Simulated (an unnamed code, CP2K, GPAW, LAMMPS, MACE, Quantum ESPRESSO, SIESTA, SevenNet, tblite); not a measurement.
# SIESTA runs on glassy 52SiO2-24B2O3-12Na2O-12CaO (mol %) (84 atoms), part 2 of 2

Wanted: SIESTA inputs and outputs for glassy 52SiO2-24B2O3-12Na2O-12CaO (mol %) (84 atoms), checked against a plane-wave reference.

Program: SIESTA 5.4.2; the method stands at each step. Banners, paths, timers and routine set-up lines are dropped from the logs unmarked, and long logs keep their key lines alone; longer cuts are marked. The potentials were converted by us to PSML.

So far. Step 2 (PBE, DZP, shift 0.01 Ry, mesh 500 Ry): Forces lie 17 % from the reference's. Step 3 (BLYP, PBE potentials, DZP, shift 0.01 Ry, mesh 500 Ry): Against the first run (17 %), the force difference from the reference is 19 %; the model has changed, so this is no error of the program alone.

## (4) PBE, DZ, shift 0.01 Ry, mesh 500 Ry

Method: Kohn-Sham DFT, PBE, PseudoDojo 0.4.1 norm-conserving pseudopotentials (converted to PSML), numerical atomic orbitals (DZ), diagonalisation.

Contents of input.fdf:

```
SystemLabel cell
NumberOfAtoms 84
NumberOfSpecies 5
%block ChemicalSpeciesLabel
  1 14 Si
  2 5 B
  3 11 Na
  4 20 Ca
  5 8 O
%endblock ChemicalSpeciesLabel
LatticeConstant 1.0 Ang
%block LatticeVectors
  9.90728 0.00000 0.00000
  0.00000 9.90728 0.00000
  0.00000 0.00000 9.90728
%endblock LatticeVectors
PAO.BasisSize DZ
PAO.EnergyShift 0.01 Ry
XC.Functional GGA
XC.Authors PBE
MeshCutoff 500 Ry
%block kgrid_Monkhorst_Pack
  1 0 0 0.0
  0 1 0 0.0
  0 0 1 0.0
%endblock kgrid_Monkhorst_Pack
SolutionMethod diagon
OccupationFunction FD
ElectronicTemperature 580 K
SCF.Mixer.Method Pulay
SCF.Mixer.Weight 0.15
SCF.Mixer.History 8
SCF.Mix Hamiltonian
MaxSCFIterations 300
SCF.DM.Tolerance 1e-04
SCF.H.Tolerance 1.0e-3 eV
WriteForces T
Write.HirshfeldPop T
Write.VoronoiPop T
Write.DM F
Write.H F
XML.Write F
AtomicCoordinatesFormat Fractional
%block AtomicCoordinatesAndAtomicSpecies
[... 84 atom lines left out: the same atoms as in the first run ...]
%endblock AtomicCoordinatesAndAtomicSpecies
```

Command:

```
$ OMP_NUM_THREADS=1 mpirun -np 2 siesta < input.fdf > output.txt
```

Output:

```text
Version         : 5.4.2
reinit: System Name:
reinit: System Label: cell
initatom: Reading input for the pseudopotentials and atomic orbitals ----------
Species number:   1 Atomic number:   14 Label: Si
Species number:   2 Atomic number:    5 Label: B
Species number:   3 Atomic number:   11 Label: Na
Species number:   4 Atomic number:   20 Label: Ca
Species number:   5 Atomic number:    8 Label: O
Ground state valence configuration (from tables):   3s02  3p02  3d00  4f00
Ground state valence configuration (from tables):   2s02  2p01  3d00  4f00
Ground state valence configuration (from tables):   3s01  3p00  3d00  4f00
Ground state valence configuration (from tables):   4s02  4p00  3d00  4f00
Ground state valence configuration (from tables):   2s02  2p04  3d00  4f00
[... lines left out ...]
stepf: Fermi-Dirac step function
        iscf     Eharris(eV)        E_KS(eV)     FreeEng(eV)     dDmax    Ef(eV) dHmax(eV)
[... lines left out ...]
SCF Convergence by DM+H criterion
[... lines left out ...]
SCF cycle converged after 13 iterations
[... lines left out ...]
   Max    6.325658
[... lines left out ...]
   Max    6.325658    constrained
Stress tensor Voigt[x,y,z,yz,xz,xy] (kbar):     -100.13     -118.59     -120.19       15.31       10.26       16.45
[... lines left out ...]
siesta: FreeEng =    -35574.783112
[... lines left out ...]
siesta:         Fermi =      -4.390648
siesta: Stress tensor (static) (eV/Ang**3):
siesta:    -0.062494    0.010267    0.006403
siesta:     0.010267   -0.074017    0.009554
siesta:     0.006403    0.009554   -0.075014
siesta: Cell volume =        972.441113 Ang**3
siesta: Pressure (static):
siesta:                Solid            Molecule  Units
siesta:           0.00076793          0.00077584  Ry/Bohr**3
siesta:           0.07050834          0.07123468  eV/Ang**3
siesta:         112.96682140        114.13054670  kBar
    Orbital volume contribution        =          24.689092 eV
    (Free)E + p_basis*V_orbitals       =      -35550.094021 eV
    (Free)Eharris+ p_basis*V_orbitals  =      -35550.094021 eV
Hirshfeld Atomic Populations:
Atom #   charge [q] valence [e]  Species
     1     0.390330    3.609670  Si
     2     0.479131    3.520869  Si
     3     0.512799    3.487201  Si
[...]
14     0.171967    2.828033  B
    15     0.211377    2.788623  B
    16     0.209916    2.790084  B
[...]
26     0.329303    8.670697  Na
    27     0.365517    8.634483  Na
    28     0.248469    8.751531  Na
[...]
32     0.484012    9.515988  Ca
    33     0.563477    9.436523  Ca
    34     0.451696    9.548304  Ca
    35    -0.343253    6.343253  O
    36    -0.216257    6.216257  O
    37    -0.196665    6.196665  O
[...]
--------------------
 Total    -0.000011
Voronoi Atomic Populations:
Atom #   charge [q] valence [e]  Species
[...]
12     0.591298    3.408702  Si
    13     0.634854    3.365146  Si
[...]
24     0.242144    2.757856  B
    25     0.304784    2.695216  B
[...]
30     0.250587    8.749413  Na
    31     0.331054    8.668946  Na
    32     0.448506    9.551494  Ca
    33     0.515096    9.484904  Ca
    34     0.397869    9.602131  Ca
[...]
83    -0.445072    6.445072  O
    84    -0.272021    6.272021  O
--------------------
 Total    -0.000010
```

Compared with the plane-wave run:

```
r.m.s. force component                           : 1.511 eV/Å
r.m.s. difference of force components            : 788.6 meV/Å
longest difference of force vectors              : 2949 meV/Å
force difference over r.m.s. force               : 68.16 %
slope of forces against the reference's          : 1.121
correlation of force components                  : 0.8581
gap (highest filled to lowest empty level) : 3.054 eV
gap difference                                   : -0.2365 eV
pressure                                         : 11.3 GPa
pressure difference                              : 10.34 GPa
```

This is a coarse setting, run to see what it loses.

Against the first run (17 %), the force difference from the reference is 68 %, with 654 basis functions against 1056: the smaller basis costs accuracy.

## (5) All runs compared

Differences are against the plane-wave reference, forces as r.m.s. over components; share is that over the reference's r.m.s. force, slope the least-squares factor from reference forces to these. Total energies of different programs have different zeros and aren't compared.

| run | Δ force, r.m.s. (meV/Å) | share (%) | slope | Δ pressure (GPa) | Δ gap (eV) |
| --- | --- | --- | --- | --- | --- |
| reference | - | - | - | - | - |
| SIESTA PBE, DZP, shift 0.01 Ry, mesh 500 Ry | 197 | 17.0 | 1.055 | 2.08 | -0.2 |
| SIESTA BLYP, PBE potentials, DZP, shift 0.01 Ry, mesh 500 Ry | 222 | 19.2 | 1.063 | 5.26 | -0.165 |
| SIESTA PBE, DZ, shift 0.01 Ry, mesh 500 Ry (coarse) | 789 | 68.2 | 1.121 | 10.3 | -0.236 |

Rows marked coarse were listed beforehand as settings not expected to be converged; some can still land near the reference.

## (6) What came out

```yaml
nearest_in_forces: SIESTA PBE, DZP, shift 0.01 Ry, mesh 500 Ry, 17 %
```

The PBE run in local orbitals, coarse settings apart, differs by 17 % (SIESTA PBE, DZP, shift 0.01 Ry, mesh 500 Ry); basis, grid and potentials can all enter. Rows with another functional or a dispersion term differ by 19 % (SIESTA BLYP, PBE potentials, DZP, shift 0.01 Ry, mesh 500 Ry), which mixes the change of model with differences of basis and potentials, some of them made for another functional. Runs with settings chosen to be coarse differ by 68 % (SIESTA PBE, DZ, shift 0.01 Ry, mesh 500 Ry), their programs' other errors included: too far off to be of use. At the same functional, gaps differ from the reference's 3.29 eV by between -0.24 and -0.20 eV. In pressure, SIESTA PBE, DZ, shift 0.01 Ry, mesh 500 Ry misses by +10.3 GPa, at the same functional. The reference's pressure holds the uncorrected Pulay stress of its 60 Ry basis, so small pressure differences, and their order, may be the reference's own error. The quench rate of 50 K/ps is many orders above laboratory rates, so the cell is likely richer in defects and strain than a real sample. The network of bonds at the start is that of the classical potential that made the cell, and needn't be the one that DFT or experiment would give. The electronic-structure runs sample only Γ, in a cell whose shortest periodic width is 10 Å.

[Also dropped from logs without a mark: logging warnings of Python, and SIESTA's first energy breakdown and zero terms.]

[Logs are printed without paths, hosts, clocks, repeated set-up lines and the standing remarks that a program may print on its own settings, such as how far it seeks lower states.]

[Hosts, paths, dates, database ids (printed as entryN), source tags and the programs' standing remarks are cut or masked in the printed files.]

[This study's Quantum ESPRESSO runs used version 7.5.]
